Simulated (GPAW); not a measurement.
Records of electronic-structure calculations.

### As K-edge XANES of zinc-blende (GaAs)₁₋ₓ(AlAs)ₓ at x = 0

The structure is cubic, space group F-43m (No. 216). The conventional cell has a = 5.653 Å, b = 5.653 Å, c = 5.653 Å, α = 90.00°, β = 90.00°, γ = 90.00°. Ga has 4 As at 2.45 Å nearest. Nearest to As lie 4 Ga at 2.45 Å. 16-atom zinc-blende cell, 0 of 8 Ga sites taken by Al at random, lattice constants typed for the ends and interpolated (Vegard). Farther neighbours are not listed.

| Item | Value |
| --- | --- |
| method | X-ray absorption from dipole matrix elements to empty bands, plane-wave PAW PBE (and 1 further level or step) |
| program | GPAW 26.7.0 |
| settings of one run | absorber element As, edge K, core hole XCH, cutoff 400 eV, 3×3×3 k-mesh, smearing width 0.04 eV, charge keyword -1 e, hole distance 7.995 Å, k mesh spectrum 4×4×4, empty bands 185, core width tabulated 2.14 eV |
| cost | 5 runs, 8.5 min in all on 4 MPI ranks of Intel Xeon at 2.50GHz (Skylake/Cascade Lake), shared host (the runs of this entry) |
| absorber and edge | As K, atom 2 of the ground-state input (counted from 1) |
| surroundings | 4 Ga at 2.45 Å (tetrahedral) |
| highest intensity below 24 eV | 4.6 eV above the zero, height 1.51 |

The As K edge of atom 2, with 4 Ga at 2.45 Å (tetrahedral), has its highest intensity of the first 24 eV at 4.6 eV above the zero, 1.5 times the mean level of the first 20 eV (Gaussian full width 2.14 eV up to 4 eV, rising linearly to 3.5 eV at 25 eV). The script folds with a Gaussian, whereas the core hole's own line is a Lorentzian, so the onset is too steep and the first peak too high.

[Hosts, paths, dates, database ids (printed as entryN), source tags and the programs' standing remarks are cut or masked in the printed files.]

[Lists of maxima count a maximum above −3 eV only where it reaches 4 % of the highest in the window and stands out from its surroundings by 2 % of it (1.5 % where it reaches 55 %); shoulders and weaker maxima are passed over, and of the rest the first, up to two pre-edge ones and the few strongest are named.]
